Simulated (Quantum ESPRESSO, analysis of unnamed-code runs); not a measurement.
## Vibrations at C_P in InP (F-43m) from displaced atoms (Quantum ESPRESSO)

Aim: the highest vibrational modes at C_P in InP (F-43m), charge −1, from forces under small displacements. Model: a cell of 64 host atoms with 1 P taken out and 1 C put in.

Method: Quantum ESPRESSO plane-wave DFT, PBE, GBRV 1.5 PBE potentials; relaxation and finite-displacement force constants of a defect supercell, in Quantum ESPRESSO 7.5.

### Step 1. Set-up

The cell holds 64 atoms: 32 In, 31 P and 1 C. Its edges and angles: a = 11.874 Å, b = 11.874 Å, c = 11.874 Å, α = 90.0°, β = 90.0°, γ = 90.0°. It derives from InP. Nearest the centre at fractional (0.375, 0.375, 0.375): C8 at 0.01 Å, In12 at 2.56 Å, In57 at 2.57 Å, In34 at 2.57 Å, In19 at 2.57 Å, P15 at 4.19 Å, P23 at 4.19 Å, P21 at 4.20 Å. The cell carries charge −1.

The host's cell was relaxed beforehand at this level; the supercell's shortest repeat is 11.9 Å, and it is sampled at the zone centre.

### Step 2. Relaxation

Harmonic modes want a structure without forces; the start is slightly displaced and has no symmetry.

Contents of pw.in:

```
&CONTROL
  calculation = 'relax'
  prefix = 'pwscf'
  outdir = './tmp'
  pseudo_dir = './pseudo'
  tprnfor = .true.
  disk_io = 'low'
  nstep = 90
  forc_conv_thr = 0.00047
  etot_conv_thr = 0.0001
/
&SYSTEM
  ibrav = 0
  nat = 64
  ntyp = 3
  ecutwfc = 45
  ecutrho = 360
  nbnd = 296
  occupations = 'smearing'
  smearing = 'fd'
  degauss = 0.00073499
  tot_charge = -1
  nosym = .true.
/
&ELECTRONS
  conv_thr = 6d-08
  electron_maxstep = 100
  mixing_beta = 0.5
/
&IONS
  ion_dynamics = 'bfgs'
/
ATOMIC_SPECIES
In   114.8180 in_pbe_v1.4.uspp.F.UPF
P     30.9738 p_pbe_v1.5.uspp.F.UPF
C     12.0110 c_pbe_v1.2.uspp.F.UPF
CELL_PARAMETERS angstrom
  11.8742398762    0.0000000000    0.0000000000
   0.0000000000    0.0000000000  -11.8742398762
   0.0000000000   11.8742398762    0.0000000000
ATOMIC_POSITIONS crystal
In    -0.0010130309    0.0003137400   -0.0016729816
In     0.0005311227    0.2498614146    0.2514350980
In     0.2493018745   -0.0009458447    0.2490086350
In     0.2520651213    0.2515579886    0.0003445721
P      0.1237894823    0.1247437110    0.3770212061
P      0.1228119001    0.3764694321    0.1248942717
P      0.3742050589    0.1259010851    0.1243835321
C      0.3756990491    0.3757445924    0.3749203074
In     0.0005174704    0.0020755308    0.5010483054
In    -0.0003243114    0.2502187364    0.7487610819
In     0.2483711563    0.0000478587    0.7500261369
In     0.2496155488    0.2505004830    0.4986762186
P      0.1236213910    0.1247160420    0.8732880478
P      0.1235986262    0.3740947787    0.6264783634
P      0.3724762805    0.1263917311    0.6253437637
P      0.3750417592    0.3775118616    0.8750551176
In    -0.0002948684    0.4987847636   -0.0003231239
In    -0.0014924494    0.7513882650    0.2509323231
In     0.2495815005    0.4981699065    0.2489382817
In     0.2507177888    0.7491891064    0.0030718587
P      0.1260674276    0.6257662952    0.3760619832
P      0.1249115374    0.8755009383    0.1267058636
P      0.3752384989    0.6242304141    0.1249731897
P      0.3745390331    0.8746938144    0.3748075306
In     0.0001301428    0.4988684121    0.4989073329
In    -0.0016402918    0.7516200933    0.7484827043
In     0.2512215169    0.5012266508    0.7495444655
In     0.2485649337    0.7513325156    0.5005319892
P      0.1233930615    0.6265117276    0.8757756198
P      0.1245926836    0.8755625649    0.6249914586
P      0.3749316664    0.6256529607    0.6266911906
P      0.3734091944    0.8752586685    0.8726797516
In     0.4995550153    0.0005864518    0.0003348731
In     0.4993953653    0.2506565807    0.2490888060
In     0.7502024046   -0.0001268820    0.2495195237
In     0.7524016534    0.2519909778    0.0006052406
P      0.6271898618    0.1261892297    0.3754393675
P      0.6261458194    0.3757771679    0.1250223033
P      0.8741997270    0.1249392142    0.1237450585
P      0.8763501707    0.3744683987    0.3745893816
In     0.5023693888   -0.0003253122    0.4984656820
In     0.4996128970    0.2512958899    0.7486619066
In     0.7499806912    0.0006715249    0.7505480731
In     0.7500687082    0.2496253723    0.5009123220
P      0.6260973378    0.1243835323    0.8755828528
P      0.6273074749    0.3748364470    0.6257872149
P      0.8758968285    0.1254266018    0.6238389274
P      0.8760020273    0.3730440495    0.8757968342
In     0.5000132299    0.4975401622   -0.0018472691
In     0.5013805846    0.7482620062    0.2486625618
In     0.7500409325    0.5005310074    0.2477085749
In     0.7493571330    0.7510005719    0.0020096210
P      0.6246796207    0.6254787331    0.3746503850
P      0.6238453062    0.8736397386    0.1252767591
P      0.8757882328    0.6264524918    0.1238283472
P      0.8751502920    0.8757960497    0.3741074206
In     0.4978781447    0.4988420912    0.5024639366
In     0.4987697225    0.7483041183    0.7511472864
In     0.7469814236    0.5004901028    0.7493065517
In     0.7508189002    0.7502910898    0.4998465602
P      0.6249262630    0.6222714290    0.8773411929
P      0.6243370189    0.8715986625    0.6238299327
P      0.8737623486    0.6249537888    0.6242756563
P      0.8756104554    0.8745061024    0.8762999176
K_POINTS gamma
```

Command:

```console
> OMP_NUM_THREADS=1 mpirun -n 4 pw.x -in pw.in > pw.out
```

Log:

```text
[shortened: banners, details of potentials and solvers, and blank lines are left out]
     gamma-point specific algorithms are used
     one sub-group per band group will be used
     scalapack distributed-memory algorithm (size of sub-group:  2*  2 procs)
     bravais-lattice index     =            0
     lattice parameter (alat)  =      22.4391  a.u.
     unit-cell volume          =   11298.3248 (a.u.)^3
     number of atoms/cell      =           64
     number of atomic types    =            3
     number of electrons       =       576.00
     number of Kohn-Sham states=          296
     kinetic-energy cutoff     =      45.0000  Ry
     charge density cutoff     =     360.0000  Ry
     scf convergence threshold =      6.0E-08
     mixing beta               =       0.5000
     number of iterations used =            8  plain     mixing
     energy convergence thresh.=      1.0E-04
     force convergence thresh. =      4.7E-04
     Exchange-correlation= SLA  PW   PBE  PBE
                           (   1   4   3   4   0   0   0)
     nstep                     =           90
     crystal axes: (cart. coord. in units of alat)
               a(1) = (   1.000000   0.000000   0.000000 )
               a(2) = (   0.000000   0.000000  -1.000000 )
               a(3) = (   0.000000   1.000000   0.000000 )
     PseudoPot. # 1 for In read from file:
     in_pbe_v1.4.uspp.F.UPF
     Pseudo is Ultrasoft + core correction, Zval = 13.0
[...]
PseudoPot. # 2 for P  read from file:
     p_pbe_v1.5.uspp.F.UPF
     Pseudo is Ultrasoft + core correction, Zval =  5.0
[...]
PseudoPot. # 3 for C  read from file:
     c_pbe_v1.2.uspp.F.UPF
     Pseudo is Ultrasoft + core correction, Zval =  4.0
     atomic species   valence    mass     pseudopotential
     In               13.00   114.81800     In( 1.00)
     P                 5.00    30.97380     P ( 1.00)
     C                 4.00    12.01100     C ( 1.00)
     No symmetry found
     site n.     atom                  positions (alat units)
         1        In     tau(   1) = (  -0.0010130  -0.0016730  -0.0003137  )
         2        In     tau(   2) = (   0.0005311   0.2514351  -0.2498614  )
         3        In     tau(   3) = (   0.2493019   0.2490086   0.0009458  )
         4        In     tau(   4) = (   0.2520651   0.0003446  -0.2515580  )
[...]
number of k points=     1  Fermi-Dirac smearing, width (Ry)=  0.0007
                       cart. coord. in units 2pi/alat
        k(    1) = (   0.0000000   0.0000000   0.0000000), wk =   2.0000000
     Dense  grid:   651820 G-vectors     FFT dimensions: ( 135, 135, 135)
     Smooth grid:   230332 G-vectors     FFT dimensions: (  96,  96,  96)
     starting charge     526.9950, renormalised to     576.0000
     Self-consistent Calculation
     iteration #  1     ecut=    45.00 Ry     beta= 0.50
     total energy              =   -4734.76602310 Ry
     estimated scf accuracy    <      83.21580569 Ry
     iteration #  2     ecut=    45.00 Ry     beta= 0.50
     total energy              =   -4758.93256968 Ry
     estimated scf accuracy    <      15.85450972 Ry
     iteration #  3     ecut=    45.00 Ry     beta= 0.50
     total energy              =   -4759.30083952 Ry
     estimated scf accuracy    <      41.54272511 Ry
[...]
estimated scf accuracy    <       0.00007230 Ry
[... 147 further cycles ...]
     iteration #  6     ecut=    45.00 Ry     beta= 0.50
     total energy              =   -4763.96725354 Ry
     estimated scf accuracy    <          3.7E-09 Ry
     iteration #  7     ecut=    45.00 Ry     beta= 0.50
     total energy              =   -4763.96725354 Ry
     estimated scf accuracy    <          6.5E-10 Ry
     iteration #  8     ecut=    45.00 Ry     beta= 0.50
     End of self-consistent calculation
          k = 0.0000 0.0000 0.0000 ( 28778 PWs)   bands (ev):
    -7.8749  -7.8649  -7.8648  -7.8392  -7.8392  -7.8391  -7.8322  -7.8231
    -7.8230  -7.8197  -7.8196  -7.8195  -7.8100  -7.8100  -7.8099  -7.7970
    -7.7744  -7.7743  -7.7689  -7.7688  -7.7686  -7.7681  -7.7628  -7.7628
    -7.7627  -7.7528  -7.7527  -7.7525  -7.7503  -7.7501  -7.7227  -7.7061
[...]
the Fermi energy is     6.7065 ev
!    total energy              =   -4763.96725354 Ry
     estimated scf accuracy    <          2.6E-10 Ry
     smearing contrib. (-TS)   =      -0.00000000 Ry
     internal energy E=F+TS    =   -4763.96725354 Ry
     The total energy is F=E-TS. E is the sum of the following terms:
     one-electron contribution =   -1855.29436770 Ry
     hartree contribution      =    1311.05706817 Ry
     xc contribution           =   -1397.04475194 Ry
     ewald contribution        =   -2822.68520206 Ry
     convergence has been achieved in   8 iterations
     Forces acting on atoms (cartesian axes, Ry/au):
     atom    1 type  1   force =     0.00021567    0.00039234   -0.00025282
     atom    2 type  1   force =    -0.00018001    0.00002083   -0.00020046
     atom    3 type  1   force =    -0.00015437   -0.00003380    0.00027352
     atom    4 type  1   force =     0.00002270   -0.00007092    0.00008766
[...]
Total force =     0.002138     Total SCF correction =     0.000062
     Energy error            =      1.1E-05 Ry
     Gradient error          =      5.0E-04 Ry/Bohr
     number of scf cycles    =  16
     number of bfgs steps    =  15
     energy             old  =   -4763.9672428114 Ry
     energy             new  =   -4763.9672535427 Ry
     CASE: energy            _new < energy            _old
     new trust radius        =       0.0022362851 bohr
     new conv_thr            =       0.0000000006 Ry
ATOMIC_POSITIONS (crystal)
In               0.0002346164        0.0002057061       -0.0000303561
In               0.0016856226        0.2499559170        0.2499654031
In               0.2501589093        0.0019376853        0.2501036236
In               0.2499352420        0.2504508204        0.0015868801
[...]
Self-consistent Calculation
     iteration #  1     ecut=    45.00 Ry     beta= 0.50
     total energy              =   -4763.96725689 Ry
     estimated scf accuracy    <       0.00000930 Ry
     iteration #  2     ecut=    45.00 Ry     beta= 0.50
     total energy              =   -4763.96725879 Ry
     estimated scf accuracy    <       0.00001354 Ry
     iteration #  3     ecut=    45.00 Ry     beta= 0.50
     total energy              =   -4763.96726097 Ry
     estimated scf accuracy    <       0.00000025 Ry
[...]
estimated scf accuracy    <       0.00000017 Ry
     iteration #  5     ecut=    45.00 Ry     beta= 0.50
     total energy              =   -4763.96726111 Ry
     estimated scf accuracy    <       0.00000005 Ry
     iteration #  6     ecut=    45.00 Ry     beta= 0.50
     total energy              =   -4763.96726112 Ry
     estimated scf accuracy    <          3.9E-09 Ry
     iteration #  7     ecut=    45.00 Ry     beta= 0.50
     End of self-consistent calculation
          k = 0.0000 0.0000 0.0000 ( 28778 PWs)   bands (ev):
    -7.8740  -7.8649  -7.8649  -7.8393  -7.8393  -7.8391  -7.8318  -7.8231
    -7.8231  -7.8197  -7.8196  -7.8196  -7.8101  -7.8100  -7.8099  -7.7971
    -7.7744  -7.7744  -7.7689  -7.7688  -7.7686  -7.7684  -7.7629  -7.7627
    -7.7627  -7.7528  -7.7527  -7.7526  -7.7507  -7.7505  -7.7213  -7.7059
[...]
the Fermi energy is     6.7065 ev
!    total energy              =   -4763.96726112 Ry
     estimated scf accuracy    <          5.9E-10 Ry
     smearing contrib. (-TS)   =      -0.00000000 Ry
     internal energy E=F+TS    =   -4763.96726112 Ry
     The total energy is F=E-TS. E is the sum of the following terms:
     one-electron contribution =   -1855.25700752 Ry
     hartree contribution      =    1311.03870399 Ry
     xc contribution           =   -1397.04464591 Ry
     ewald contribution        =   -2822.70431168 Ry
     convergence has been achieved in   7 iterations
     Forces acting on atoms (cartesian axes, Ry/au):
     atom    1 type  1   force =     0.00006885    0.00023462   -0.00007773
     atom    2 type  1   force =    -0.00009455   -0.00003086   -0.00010790
     atom    3 type  1   force =    -0.00016444    0.00001995    0.00008314
     atom    4 type  1   force =    -0.00009430   -0.00003001    0.00010052
[...]
Total force =     0.001782     Total SCF correction =     0.000055
     Energy error            =      7.6E-06 Ry
     Gradient error          =      3.4E-04 Ry/Bohr
     bfgs converged in  17 scf cycles and  16 bfgs steps
     (criteria: energy <  1.0E-04 Ry, force <  4.7E-04 Ry/Bohr)
     End of BFGS Geometry Optimization
     Final energy             =   -4763.9672611185 Ry
Begin final coordinates
ATOMIC_POSITIONS (crystal)
In               0.0002346164        0.0002057061       -0.0000303561
In               0.0016856226        0.2499559170        0.2499654031
In               0.2501589093        0.0019376853        0.2501036236
In               0.2499352420        0.2504508204        0.0015868801
[...]
End final coordinates
   JOB DONE.
```

The job ended after 39 min (4 MPI ranks of Arm Neoverse V1, shared host; peak memory 3.8 GiB; 2.6 h of CPU time).

Relaxation path:

```tsv
step	energy less that of the first step (eV)
0	0.0000
1	-0.4646
2	-0.8826
3	-1.3502
4	-1.6803
5	-1.7215
6	-1.7873
7	-1.8363
8	-1.8435
9	-1.8499
10	-1.8552
11	-1.8562
12	-1.8571
13	-1.8577
14	-1.8581
15	-1.8582
16	-1.8583
```

The atoms that moved most (Å):

```tsv
atom	dx	dy	dz	length
In34	-0.184	0.203	-0.185	0.330
In19	0.194	0.204	0.169	0.328
In57	-0.168	-0.219	0.176	0.328
In12	0.195	-0.174	-0.186	0.321
P46	-0.079	-0.059	-0.020	0.100
P14	0.065	-0.067	0.005	0.093
P31	0.016	-0.068	0.054	0.089
P6	0.072	0.050	-0.002	0.087
```

From the first step to the last the energy fell by 1.858 eV, and the largest move was 0.33 Å (In34 and 2 other atoms alike).

### Step 3. Displaced atoms

Forces at +u and −u give one row of force constants by a central difference; the threshold is tighter, since small differences of forces are read.

5 atoms, the light atom and those nearest to it (C8, In12, In19, In34 and In57) are moved by ±0.015 Å along x, y and z, one at a time: 30 runs. The first:

Contents of pw.in:

```
&CONTROL
  calculation = 'scf'
  prefix = 'pwscf'
  outdir = './tmp'
  pseudo_dir = './pseudo'
  tprnfor = .true.
  disk_io = 'low'
/
&SYSTEM
  ibrav = 0
  nat = 64
  ntyp = 3
  ecutwfc = 45
  ecutrho = 360
  nbnd = 296
  occupations = 'smearing'
  smearing = 'fd'
  degauss = 0.00073499
  tot_charge = -1
  nosym = .true.
/
&ELECTRONS
  conv_thr = 1d-09
  electron_maxstep = 100
  mixing_beta = 0.5
  startingpot = 'file'
  startingwfc = 'file'
/
ATOMIC_SPECIES
In   114.8180 in_pbe_v1.4.uspp.F.UPF
P     30.9738 p_pbe_v1.5.uspp.F.UPF
C     12.0110 c_pbe_v1.2.uspp.F.UPF
CELL_PARAMETERS angstrom
  11.8742398762    0.0000000000    0.0000000000
   0.0000000000    0.0000000000  -11.8742398762
   0.0000000000   11.8742398762    0.0000000000
ATOMIC_POSITIONS crystal
In     0.0002346164    0.0002057061   -0.0000303561
In     0.0016856226    0.2499559170    0.2499654031
[... 4 atom lines left out ...]
P      0.3763074281    0.1295149516    0.1290860514
C      0.3761494594    0.3751095575    0.3750213430
[... 3 atom lines left out ...]
In     0.2660424889    0.2661713733    0.4839863263
[... 6 atom lines left out ...]
In     0.2658835737    0.4839489910    0.2660995851
[... 14 atom lines left out ...]
In     0.4839248692    0.2661974454    0.2661718862
[... 22 atom lines left out ...]
In     0.4837021351    0.4839986152    0.4840398101
[... 6 atom lines left out ...]
P      0.8746236168    0.8751315269    0.8749791017
K_POINTS gamma
```

Log:

```text
[shortened: banners, details of potentials and solvers, and blank lines are left out]
[banner, memory and clock lines left out]
     gamma-point specific algorithms are used
     one sub-group per band group will be used
     bravais-lattice index     =            0
     lattice parameter (alat)  =      22.4391  a.u.
     unit-cell volume          =   11298.3248 (a.u.)^3
     number of atoms/cell      =           64
     number of atomic types    =            3
     number of electrons       =       576.00
     number of Kohn-Sham states=          296
     kinetic-energy cutoff     =      45.0000  Ry
     charge density cutoff     =     360.0000  Ry
     scf convergence threshold =      1.0E-09
     mixing beta               =       0.5000
     number of iterations used =            8  plain     mixing
     Exchange-correlation= SLA  PW   PBE  PBE
                           (   1   4   3   4   0   0   0)
     crystal axes: (cart. coord. in units of alat)
[...]
The initial density is read from file :
     ./tmp/pwscf.save/charge-density
     Self-consistent Calculation
     iteration #  1     ecut=    45.00 Ry     beta= 0.50
     total energy              =   -4763.96519962 Ry
     estimated scf accuracy    <       0.00717268 Ry
     iteration #  2     ecut=    45.00 Ry     beta= 0.50
[...]
total energy              =   -4763.96717187 Ry
     estimated scf accuracy    <          5.7E-09 Ry
     iteration # 10     ecut=    45.00 Ry     beta= 0.50
[...]
k = 0.0000 0.0000 0.0000 ( 28778 PWs)   bands (ev):
    -7.8740  -7.8649  -7.8649  -7.8394  -7.8392  -7.8391  -7.8318  -7.8231
[...]
the Fermi energy is     6.7066 ev
!    total energy              =   -4763.96717187 Ry
     estimated scf accuracy    <          8.3E-10 Ry
[...]
convergence has been achieved in  10 iterations
     Forces acting on atoms (cartesian axes, Ry/au):
     atom    1 type  1   force =     0.00004479    0.00024210   -0.00008280
[...]
Total force =     0.007588     Total SCF correction =     0.000129
```

Elapsed: 2.1 min, on 4 MPI ranks; peak memory 3.4 GiB.

Force on C8 when it is itself moved (eV/Å):

```tsv
move	Fx	Fy	Fz
−x	0.1587	0.0000	0.0019
+x	-0.1609	-0.0002	0.0020
−y	-0.0009	0.1597	0.0020
+y	-0.0011	-0.1600	0.0020
−z	-0.0011	-0.0001	0.1618
+z	-0.0010	-0.0001	-0.1578
```

The 30 runs took 78 min together.

### Step 4. The modes

The force constants among the moved atoms are symmetrised, corrected on the diagonal by the sum over all atoms, weighted by the masses and diagonalised.

Frequencies (cm⁻¹): 101, 101, 101, 116, 116, 116, 132, 132, 132, 132, 133, 178, 501, 501, 502.

The highest, neighbours within 1.3 cm⁻¹ together:

```tsv
mode (cm⁻¹)	modes	mostly on	share
501	3	C8	0.96
178	1	4 In atoms	1.00
132	5	4 In atoms	1.00
116	3	4 In atoms	1.00
```

With one mass changed (modes that lie mostly on that atom and can be followed):

```tsv
atom	new mass (u)	mode (cm⁻¹)	with the new mass (cm⁻¹)	old over new
C8	13.003	502	483	1.039
C8	13.003	501	483	1.039
C8	13.003	501	482	1.039
```

### Step 5. Summary of results

```json
{"atoms displaced": "5", "highest modes": "501 (3 modes), 178, 132 (5 modes), 116 (3 modes) cm⁻¹", "highest mode lies on": "C8, share 0.96"}
```

In words: The highest mode lies at 501 cm⁻¹, with a share of 0.96 on C8. In the relaxed cell the nearest neighbours of C8 are In57 at 2.24 Å, In12 at 2.24 Å and In19 at 2.24 Å. A mass of 13.00 u on C8 moves the 502 cm⁻¹ mode to 483 cm⁻¹, a ratio of 1.039 against 1.040 for the atom alone on a fixed wall. The host's spectrum isn't part of this session; modes inside it are discrete here only because the other atoms are held. The runs told in this session's steps took 2 h of wall time together, on 4 MPI ranks. Limits: harmonic modes at zero temperature, one cell at the zone centre, and PBE's own bond lengths, which move frequencies by a few per cent; hydrogen in a bridge or a short hydrogen bond is strongly anharmonic, and modes on the outer displaced atoms depend on the cut.

[Logs are printed without paths, hosts, clocks, repeated set-up lines and the standing remarks that a program may print on its own settings, such as how far it seeks lower states.]

[Hosts, paths, dates, database ids (printed as entryN), source tags and the programs' standing remarks are cut or masked in the printed files.]
